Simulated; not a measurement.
# CO on W(100): change of the work function, part 3 of 5

How does CO on the hollow site change the work function of W(100) as the layer fills?

Plane-wave DFT, r2SCAN, built-in PAW (the session's first sound run).

So far, work function, upper face (eV): step 2 (the clean slab) 4.10; step 3 (22 atoms, coverage 0.25 ML, cell 2x2) 5.06.

### 4. Adsorbate added, k-mesh 5×5×1, coverage 0.5 ML

System of this step: W10CO (CO/W(100)). The cell holds 24 atoms: 20 W, 2 C and 2 O. Its edges and angles: a = 6.320 Å, b = 6.320 Å, c = 26.152 Å, α = 90.0°, β = 90.0°, γ = 90.0°. Vacuum lies along c.

Another coverage, to see how the dipoles act on each other as their distance changes.

Contents of input.yaml:

```yaml
crystal:
  lattice:
    - [6.32, 0.0, 0.0]
    - [0.0, 6.32, 0.0]
    - [0.0, 0.0, 26.1517419168]
  atoms:
    - { symbol: W, position: [0.0, 0.0, 0.3441453357] }
    - { symbol: W, position: [0.25, 0.25, 0.4045619612] }
    - { symbol: W, position: [0.0, 0.0, 0.4640761515] }
    - { symbol: W, position: [0.25, 0.25, 0.5266866675] }
    - { symbol: W, position: [0.0, 0.0, 0.5801613489] }
    - { symbol: W, position: [0.0, 0.5, 0.3441453357] }
    - { symbol: W, position: [0.25, 0.75, 0.4045619612] }
    - { symbol: W, position: [0.0, 0.5, 0.4640761515] }
    - { symbol: W, position: [0.25, 0.75, 0.5266866675] }
    - { symbol: W, position: [0.0, 0.5, 0.5801613489] }
    - { symbol: W, position: [0.5, 0.0, 0.3441453357] }
    - { symbol: W, position: [0.75, 0.25, 0.4045619612] }
    - { symbol: W, position: [0.5, 0.0, 0.4640761515] }
    - { symbol: W, position: [0.75, 0.25, 0.5266866675] }
    - { symbol: W, position: [0.5, 0.0, 0.5801613489] }
    - { symbol: W, position: [0.5, 0.5, 0.3441453357] }
    - { symbol: W, position: [0.75, 0.75, 0.4045619612] }
    - { symbol: W, position: [0.5, 0.5, 0.4640761515] }
    - { symbol: W, position: [0.75, 0.75, 0.5266866675] }
    - { symbol: W, position: [0.5, 0.5, 0.5801613489] }
    - { symbol: C, position: [0.25, 0.25, 0.6114981544] }
    - { symbol: C, position: [0.75, 0.75, 0.6114981544] }
    - { symbol: O, position: [0.25, 0.25, 0.6558546643] }
    - { symbol: O, position: [0.75, 0.75, 0.6558546643] }
kpoints:
  mp_grid: { grid: [5, 5, 1] }
hamiltonian:
  xc: r2scan
scf:
  occupations: { method: fermi_dirac, width: 0.1 }
  convergence: { dr2_threshold: 1.0e-08 }
efield:
  axis: 3
  dipole_correction: true
  ramp_position: 0.97
  ramp_width: 0.06
relax:
  f_tol: 0.02
  max_steps: 60
  constraints: [{ sites: [0, 1, 5, 6, 10, 11, 15, 16] }]
output:
  bader: true
  dos: { projected: true, e_range: [-8, 4] }
  write_potential: true
  write_density: true
  volumetric_format: npy
```

Command:

```
dft run input.yaml --threads 4 --pin off --max-ram 12288MiB --backend cpu --events-out ev --progress --plain --runs-dir out
```

Numbers of over 12 decimals in the logs are rounded to 6 here.

The log of the run:

```text
[...]
Crystal: 24 atoms, lattice volume = 1044.563 Å³
Basis set: ecut = 500 eV, 26579 PW (Γ), exchange–correlation on 192×192×768 points (64 copies of the dense FFT grid, shifted against one another)
Bands: 180, of which v1, the nominal top of the filled ones, is band 150 counted from 1 (149 counted from 0)
Symmetry: 16 space group operations
[...]
k-points: 6 of 25
[...]
SCF iter   1: F=—  HF=-209563.675517 eV  |F-HF|=—  |Δ(HF+E_count)|=         —  Δρ=9.44e-3  dr2=4.77e0  dr2_τ=1.60e0  ethr=1.77e-3  p=-0.263 e·Å  D=-4.55e-2 V/Å  ΔV_dip=1.19 eV  dr2_dipole=5.83e-1  V_vac-E_F(+/−)=5.62/4.43 eV  ⟨swp⟩=10.8  Hψ=5778  notcnv=0
[...]
SCF iter  12: F=-209563.730159 eV  HF=-209563.730159 eV  |F-HF|=2.04e-9  |Δ(HF+E_count)|=   1.77e-8  Δρ=4.45e-7  dr2=7.07e-9  dr2_τ=2.50e-10  ethr=3.33e-12  p=-0.249 e·Å  D=-4.32e-2 V/Å  ΔV_dip=1.13 eV  dr2_dipole=3.32e-10  V_vac-E_F(+/−)=5.35/4.22 eV  ⟨swp⟩=12.7  Hψ=7781  notcnv=0
SCF 1 converged in 12 iterations: F = -209563.730159 eV  dr2 = 7.07e-9
[...]
relax step   1: F+E_penalty+E_count = -209563.73015902 eV  Δ(F+E_penalty+E_count) = +0.000e0 eV  max|allowed force component| = 7.047e0 eV/Å  Δτ_max = 0.0000 Å  (12 SCF iters, accepted)
[...]
SCF iter  10: F=-209564.314174 eV  HF=-209564.314174 eV  |F-HF|=1.17e-8  |Δ(HF+E_count)|=   1.45e-7  Δρ=6.82e-7  dr2=5.69e-9  dr2_τ=9.26e-10  ethr=3.33e-12  p=-0.337 e·Å  D=-5.85e-2 V/Å  ΔV_dip=1.53 eV  dr2_dipole=4.20e-10  V_vac-E_F(+/−)=5.76/4.23 eV  ⟨swp⟩=12.0  Hψ=9504  notcnv=0
SCF 2 converged in 10 iterations: F = -209564.314174 eV  dr2 = 5.69e-9
relax step   2: F+E_penalty+E_count = -209564.31417375 eV  Δ(F+E_penalty+E_count) = -5.840e-1 eV  max|allowed force component| = 2.665e0 eV/Å  Δτ_max = 0.0727 Å  (10 SCF iters, accepted)
SCF iter   1: F=—  HF=-209564.020589 eV  |F-HF|=—  |Δ(HF+E_count)|=         —  Δρ=3.80e-3  dr2=7.11e-1  dr2_τ=2.10e0  ethr=1.74e-3  p=-0.337 e·Å  D=-5.85e-2 V/Å  ΔV_dip=1.53 eV  dr2_dipole=2.29e-1  V_vac-E_F(+/−)=5.76/4.23 eV  ⟨swp⟩=4.0  Hψ=2176  notcnv=0
[...]
SCF iter  10: F=-209564.473202 eV  HF=-209564.473202 eV  |F-HF|=5.09e-9  |Δ(HF+E_count)|=   2.70e-8  Δρ=5.50e-7  dr2=8.16e-9  dr2_τ=5.14e-10  ethr=3.33e-12  p=-0.398 e·Å  D=-6.89e-2 V/Å  ΔV_dip=1.80 eV  dr2_dipole=9.75e-10  V_vac-E_F(+/−)=6.02/4.22 eV  ⟨swp⟩=12.8  Hψ=8595  notcnv=0
SCF 3 converged in 10 iterations: F = -209564.473202 eV  dr2 = 8.16e-9
relax step   3: F+E_penalty+E_count = -209564.47320190 eV  Δ(F+E_penalty+E_count) = -1.590e-1 eV  max|allowed force component| = 3.724e-1 eV/Å  Δτ_max = 0.0482 Å  (10 SCF iters, accepted)
[...]
relax step   4: F+E_penalty+E_count = -209564.50398503 eV  Δ(F+E_penalty+E_count) = -3.078e-2 eV  max|allowed force component| = 1.557e-1 eV/Å  Δτ_max = 0.0290 Å  (9 SCF iters, accepted)
[...]
relax step   5: F+E_penalty+E_count = -209564.50732809 eV  Δ(F+E_penalty+E_count) = -3.343e-3 eV  max|allowed force component| = 4.771e-2 eV/Å  Δτ_max = 0.0219 Å  (8 SCF iters, accepted)
SCF iter   1: F=—  HF=-209564.503018 eV  |F-HF|=—  |Δ(HF+E_count)|=         —  Δρ=4.32e-4  dr2=2.43e-3  dr2_τ=1.49e-2  ethr=3.85e-6  p=-0.393 e·Å  D=-6.80e-2 V/Å  ΔV_dip=1.78 eV  dr2_dipole=8.89e-5  V_vac-E_F(+/−)=6.00/4.22 eV  ⟨swp⟩=3.0  Hψ=2062  notcnv=0
[...]
SCF iter   8: F=-209564.507681 eV  HF=-209564.507681 eV  |F-HF|=1.09e-8  |Δ(HF+E_count)|=   2.07e-8  Δρ=3.80e-7  dr2=2.10e-9  dr2_τ=3.06e-10  ethr=3.33e-12  p=-0.393 e·Å  D=-6.80e-2 V/Å  ΔV_dip=1.78 eV  dr2_dipole=4.78e-11  V_vac-E_F(+/−)=6.00/4.22 eV  ⟨swp⟩=12.0  Hψ=8242  notcnv=0
SCF 6 converged in 8 iterations: F = -209564.507681 eV  dr2 = 2.10e-9
relax step   6: F+E_penalty+E_count = -209564.50768054 eV  Δ(F+E_penalty+E_count) = -3.525e-4 eV  max|allowed force component| = 7.882e-3 eV/Å  Δτ_max = 0.0060 Å  (8 SCF iters, accepted)
[...]
SCF iter   2: F=-209564.507681 eV  HF=-209564.507681 eV  |F-HF|=2.94e-9  |Δ(HF+E_count)|=   9.26e-9  Δρ=2.15e-7  dr2=9.48e-10  dr2_τ=1.30e-10  ethr=1.00e-12  p=-0.393 e·Å  D=-6.80e-2 V/Å  ΔV_dip=1.78 eV  dr2_dipole=2.17e-14  V_vac-E_F(+/−)=6.00/4.22 eV  ⟨swp⟩=10.0  Hψ=7069  notcnv=0
SCF 7 converged in 2 iterations: F = -209564.507681 eV  dr2 = 9.48e-10
[...]
SCF converged after 2 iterations
Free energy (F): -209564.507681 eV
[...]
Internal energy: -209563.852186 eV  (E = F + TS)
E sigma→0 (E₀):  -209564.179933 eV
Entropy (-TS):   -0.655495 eV (-27.312 meV/atom)
Fermi energy:    3.685681 eV
Dipole field:    D = -0.068034 V/Å  (p = -0.392732 e·Å, saw-weighted, corrected)
Work function:   Φ+ = 6.0005 eV   Φ− = 4.2213 eV
[...]
--- Forces (eV/Å), atoms counted from 1 ---
  atom   1  W      0.00000000    -0.00000000     1.58982239
  atom   2  W     -0.00000000    -0.00000000    -1.76868001
  atom   3  W      0.00000000    -0.00000000     0.00290414
  atom   4  W     -0.00000000     0.00000000    -0.00788773
  atom   5  W     -0.00000000    -0.00000000    -0.00423398
  atom   6  W      0.00000000    -0.00000000     1.58982239
  atom   7  W     -0.00000000    -0.00000000    -1.39720019
  atom   8  W     -0.00000000    -0.00000000     0.00290414
  atom   9  W     -0.00000000     0.00000000    -0.00344408
  atom  10  W     -0.00000000    -0.00000000    -0.00423398
  atom  11  W      0.00000000    -0.00000000     1.58982239
  atom  12  W     -0.00000000    -0.00000000    -1.39720019
  atom  13  W     -0.00000000    -0.00000000     0.00290414
  atom  14  W     -0.00000000    -0.00000000    -0.00344408
  atom  15  W     -0.00000000    -0.00000000    -0.00423398
  atom  16  W      0.00000000    -0.00000000     1.58982239
  atom  17  W     -0.00000000    -0.00000000    -1.76868001
  atom  18  W      0.00000000    -0.00000000     0.00290414
  atom  19  W     -0.00000000     0.00000000    -0.00788773
  atom  20  W     -0.00000000    -0.00000000    -0.00423398
  atom  21  C      0.00000000     0.00000000     0.00101218
  atom  22  C      0.00000000     0.00000000     0.00101218
  atom  23  O     -0.00000000    -0.00000000    -0.00074675
  atom  24  O     -0.00000000    -0.00000000    -0.00074675
  max |Σ_I F_I| component: 7.70e-5 eV/Å
--- Band table (eV; the first three rows and the last of 6) ---
  k-point 0: bands = [... 146 lower, 3.6277, 3.6969, 3.6969, 3.7430, 3.8154, 3.8681, 3.8681, 4.3495, ... 26 higher]
  k-point 1: bands = [... 146 lower, 3.5566, 3.6018, 3.6615, 3.7150, 3.7849, 3.9985, 4.1588, 4.2673, ... 26 higher]
  k-point 2: bands = [... 146 lower, 3.2609, 3.4087, 3.4479, 3.7431, 4.1144, 4.1568, 4.1678, 4.3785, ... 26 higher]
  k-point 5: bands = [... 146 lower, 3.3221, 3.3520, 3.4446, 3.4660, 3.5136, 3.5755, 3.7711, 3.7960, ... 26 higher]
--- Relaxed structure (6 steps of the walk, 6 accepted, 0 SCFs on fresh bases) ---
  F+E_penalty+E_count = -209564.50768054 eV   max|allowed force component| = 7.882e-3 eV/Å
  atoms:
    - { symbol: W, position: [0.0, 0.0, 0.3441453357] }
    - { symbol: W, position: [0.250000, 0.250000, 0.4045619612] }
    - { symbol: W, position: [2.493282359100474e-19, 0, 0.464386] }
    - { symbol: W, position: [0.250000, 0.250000, 0.524804] }
    - { symbol: W, position: [1.6314984428683782e-18, 0, 0.582191] }
    - { symbol: W, position: [0.0, 0.500000, 0.3441453357] }
    - { symbol: W, position: [0.250000, 0.75, 0.4045619612] }
    - { symbol: W, position: [2.4932823591004706e-19, 0.500000, 0.464386] }
    - { symbol: W, position: [0.250000, 0.75, 0.527216] }
    - { symbol: W, position: [1.6314984428683776e-18, 0.500000, 0.582191] }
    - { symbol: W, position: [0.500000, 0.0, 0.3441453357] }
    - { symbol: W, position: [0.75, 0.250000, 0.4045619612] }
    - { symbol: W, position: [0.500000, 0, 0.464386] }
    - { symbol: W, position: [0.75, 0.250000, 0.527216] }
    - { symbol: W, position: [0.500000, 0, 0.582191] }
    - { symbol: W, position: [0.500000, 0.500000, 0.3441453357] }
    - { symbol: W, position: [0.75, 0.75, 0.4045619612] }
    - { symbol: W, position: [0.500000, 0.500000, 0.464386] }
    - { symbol: W, position: [0.75, 0.75, 0.524804] }
    - { symbol: W, position: [0.500000, 0.500000, 0.582191] }
    - { symbol: C, position: [0.250000, 0.250000, 0.609939] }
    - { symbol: C, position: [0.75, 0.75, 0.609939] }
    - { symbol: O, position: [0.250000, 0.250000, 0.658418] }
    - { symbol: O, position: [0.75, 0.75, 0.658418] }
--- Bader charges: 24 sites ---
  site symbol  charge [e]  shift [e]
     0      W     -0.1097     0.0000
     1      W      0.1033     0.0000
     2      W      0.0717     0.0000
     3      W      0.2913     0.0008
     4      W      0.3881     0.0007
     5      W     -0.1097     0.0000
     6      W      0.0724     0.0000
     7      W      0.0717     0.0000
     8      W      0.1641     0.0000
     9      W      0.3881     0.0007
    10      W     -0.1097     0.0000
    11      W      0.0724     0.0000
    12      W      0.0717     0.0000
    13      W      0.1641     0.0000
    14      W      0.3881     0.0007
    15      W     -0.1097     0.0000
    16      W      0.1033     0.0000
    17      W      0.0717     0.0000
    18      W      0.2913     0.0008
    19      W      0.3881     0.0007
    20      C     -0.2283     0.0010
    21      C     -0.2283     0.0010
    22      O     -1.1030     0.0031
    23      O     -1.1030     0.0031
  estimated error of the sums over rays = 1.0e-3 e
```

The job ended after 11 min (4 threads of Arm Neoverse V1, shared host; peak memory 6.5 GiB; 42 min of CPU time).

The steps of the relaxation:

| step | energy less that of the first step (eV) | largest force component (eV/Å) |
| --- | --- | --- |
| 1 | 0.0000 | 7.0472 |
| 2 | -0.5840 | 2.6649 |
| 3 | -0.7430 | 0.3724 |
| 4 | -0.7738 | 0.1557 |
| 5 | -0.7772 | 0.0477 |
| 6 | -0.7775 | 0.0079 |

The run keeps the 16 symmetry operations that it works with, so distortions that break them were not tested.

The atoms that moved most (Å):

```
atom     dx     dy      dz  length
 O24  0.000  0.000   0.067   0.067
 O23  0.000  0.000   0.067   0.067
  W5  0.000  0.000   0.053   0.053
 W10  0.000  0.000   0.053   0.053
 W15  0.000  0.000   0.053   0.053
 W20  0.000  0.000   0.053   0.053
 W19  0.000  0.000  -0.049   0.049
  W4  0.000  0.000  -0.049   0.049
```

The relaxed structure:

```xyz
24
Lattice="6.3200 0.0000 0.0000 0.0000 6.3200 0.0000 0.0000 0.0000 26.1517" Properties=species:S:1:pos:R:3
W     0.0000    0.0000    9.0000
W     1.5800    1.5800   10.5800
W     0.0000    0.0000   12.1445
W     1.5800    1.5800   13.7245
W     0.0000    0.0000   15.2253
W     0.0000    3.1600    9.0000
W     1.5800    4.7400   10.5800
W     0.0000    3.1600   12.1445
W     1.5800    4.7400   13.7876
W     0.0000    3.1600   15.2253
W     3.1600    0.0000    9.0000
W     4.7400    1.5800   10.5800
W     3.1600    0.0000   12.1445
W     4.7400    1.5800   13.7876
W     3.1600    0.0000   15.2253
W     3.1600    3.1600    9.0000
W     4.7400    4.7400   10.5800
W     3.1600    3.1600   12.1445
W     4.7400    4.7400   13.7245
W     3.1600    3.1600   15.2253
C     1.5800    1.5800   15.9510
C     4.7400    4.7400   15.9510
O     1.5800    1.5800   17.2188
O     4.7400    4.7400   17.2188
```

This step gave:

```
energy at zero smearing        : -209564.1799 eV
work function, upper face      : 6.001 eV
work function, lower face      : 4.221 eV
dipole along the normal        : -0.3927 e·Å
step between the vacuum levels : 1.779 eV
```

The density of states has structure finer than the step of the table below, so its rows give means over 0.25 eV, whole bins alone (the curve runs from -8 to 1.98 eV). Peaks (eV: height): -6.350: 43.3, -6.290: 39.2, -3.280: 47.4, -3.220: 48.1, -2.710: 41.5, -2.470: 42.9, 1.770: 52.0.

Density of states against energy, zero at the Fermi level; means over each step:

```csv
energy (eV),density of states (states/eV a cell)
-7.75,0.852
-7.50,6.58
-7.25,5.65
-7.00,7.34
-6.75,6.72
-6.50,8.76
-6.25,22.4
-6.00,10.3
-5.75,10.0
-5.50,9.35
-5.25,15.9
-5.00,12.2
-4.75,9.61
-4.50,15.3
-4.25,21.7
-4.00,19.0
-3.75,22.9
-3.50,13.6
-3.25,33.8
-3.00,20.6
-2.75,25.5
-2.50,26.7
-2.25,17.9
-2.00,21.1
-1.75,22.2
-1.50,19.7
-1.25,13.3
-1.00,10.8
-0.75,26.7
-0.50,20.8
-0.25,22.9
0.00,20.0
0.25,12.8
0.50,11.8
0.75,12.3
1.00,17.1
1.25,16.6
1.50,18.4
1.75,28.7
```

Projected DOS per atom over height of the atomic layer and energy from the Fermi level. Layers: W4 W4 W4 W4 W4 C2 O2 from below.

Ten even steps from '_' (0.02 states/eV) to '@' (2.54 states/eV), each cell a mean:
```
**====--==____
++::--::--____
--..::..::____
==....__::____
@@..::__--..::
**::....##..--
--::....==__::
==::::::--____
======----____
++====----____
========--__..
--**++**==__..
..----++--__--
--++----::____
::----::..____
..::==--..____
__::--::______
__::::..__....
____......##@@
______....==++
________..==--
______________
```
Columns: height of the atomic layer (Å) from 9 to 17.2 (not evenly spaced); rows upwards: energy from the Fermi level (eV) from -7.96 to 1.95.

The relaxation took 6 steps and lowered the energy by 0.78 eV; the largest force on the free atoms ends at 0.0079 eV/Å.

The covered face has 6.00 eV, +1.90 eV against the clean one; the bare back face has moved by -0.01 eV, a measure of how thin the slab is.

### 5. Adsorbate added, k-mesh 10×10×1, coverage 1 ML

System of this step: W5CO (CO/W(100)). The cell holds 7 atoms: 5 W, 1 C and 1 O. Cell: a = 3.160 Å, b = 3.160 Å, c = 26.152 Å, α = 90.0°, β = 90.0°, γ = 90.0°. Vacuum lies along c.

Another coverage, to see how the dipoles act on each other as their distance changes.

input.yaml, the sections that differ from step 4:

```yaml
crystal:
  lattice:
    - [3.16, 0.0, 0.0]
    - [0.0, 3.16, 0.0]
    - [0.0, 0.0, 26.1517419168]
  atoms:
    - { symbol: W, position: [0.0, 0.0, 0.3441453357] }
    - { symbol: W, position: [0.5, 0.5, 0.4045619612] }
    - { symbol: W, position: [0.0, 0.0, 0.4640761515] }
    - { symbol: W, position: [0.5, 0.5, 0.5266866675] }
    - { symbol: W, position: [0.0, 0.0, 0.5801613489] }
    - { symbol: C, position: [0.5, 0.5, 0.6114981544] }
    - { symbol: O, position: [0.5, 0.5, 0.6558546643] }
kpoints:
  mp_grid: { grid: [10, 10, 1] }
relax:
  f_tol: 0.02
  max_steps: 60
  constraints: [{ sites: [0, 1] }]
output:
  bader: true
  write_potential: true
  write_density: true
  volumetric_format: npy
# hamiltonian, scf, efield: as in step 4
```

The log of the run:

```text
[...]
Crystal: 7 atoms, lattice volume = 261.141 Å³
Basis set: ecut = 500 eV, 6603 PW (Γ), exchange–correlation on 96×96×768 points (64 copies of the dense FFT grid, shifted against one another)
Bands: 48, of which v1, the nominal top of the filled ones, is band 40 counted from 1 (39 counted from 0)
Symmetry: 8 space group operations
[...]
- { symbol: O, position: [0.500000, 0.500000, 0.661832] }
--- Bader charges: 7 sites ---
  site symbol  charge [e]  shift [e]
     0      W     -0.1119     0.0000
     1      W      0.1081     0.0000
     2      W      0.0879     0.0000
     3      W      0.2644     0.0004
     4      W      0.7253     0.0010
     5      C     -0.0085     0.0029
     6      O     -1.0653     0.0043
  estimated error of the sums over rays = 7.4e-4 e
[key lines of the parts left out:]
SCF converged after 2 iterations
Free energy (F): -52800.937227 eV
Fermi energy:    3.818248 eV
Dipole field:    D = -0.100580 V/Å  (p = -0.145152 e·Å, saw-weighted, corrected)
Work function:   Φ+ = 6.8808 eV   Φ− = 4.2504 eV
```

It took 99 s on 4 threads; peak memory 1.1 GiB.

The steps of the relaxation:

```csv
step,energy less that of the first step (eV),largest force component (eV/Å)
1,0.0000,5.6397
2,-0.2648,2.2149
3,-0.3360,0.7296
4,-0.3461,0.0540
5,-0.3464,0.0074
```

The run keeps the 8 symmetry operations that it works with, so distortions that break them were not tested.

The atoms that moved most (Å):

```
atom     dx     dy      dz  length
  O7  0.000  0.000   0.156   0.156
  W5  0.000  0.000   0.120   0.120
  C6  0.000  0.000   0.083   0.083
  W4  0.000  0.000  -0.044   0.044
  W3  0.000  0.000   0.015   0.015
```

The relaxation took 5 steps and lowered the energy by 0.35 eV; the largest force on the free atoms ends at 0.0074 eV/Å.

The covered face has 6.88 eV, +2.78 eV against the clean one; the bare back face has moved by +0.02 eV, a measure of how thin the slab is.

### 6. Work function against coverage

This step: plane-wave DFT, r2SCAN, built-in PAW; work function against coverage.

The runs are now put side by side.

Numbers from this step:

```
work function of the clean face     : 4.096 eV
largest change of the work function : 2.784 eV
```

Table of work function of the covered face by coverage:

```
coverage (adsorbates/nm²)  work function of the covered face (eV)
                     0.00                                    4.10
                     2.50                                    5.06
                     5.01                                    6.00
                    10.01                                    6.88
```

The dipole per adsorbate comes from the change of the cell's dipole. Coverage, by row:

```csv
coverage (1/nm²),coverage (ML),work function (eV),change (eV),"dipole per adsorbate, positive end outwards (debye)",mean height of the added atoms over the highest substrate atom (Å)
2.504,0.25,5.058,0.9617,-1.034,1.516
5.007,0.5,6.001,1.904,-1.013,1.36
10.01,1,6.881,2.784,-0.732,1.399
```

(Continued in part 4 of 5.)

[Logs are printed without paths, hosts, clocks, repeated set-up lines and the standing remarks that a program may print on its own settings, such as how far it seeks lower states.]

[Hosts, paths, dates, database ids (printed as entryN), source tags and the programs' standing remarks are cut or masked in the printed files.]

[Maps of the electrostatic potential energy from the program leave out the sawtooth potential of an applied field or a dipole correction, so their vacuum need not be flat; planar profiles and work functions include it.]

[The density of states shown here was stored with 400 of the rows of the run's finer table, so its peaks can read low, often by over a quarter, or be missed, and its means over a window can be off by a tenth or more.]
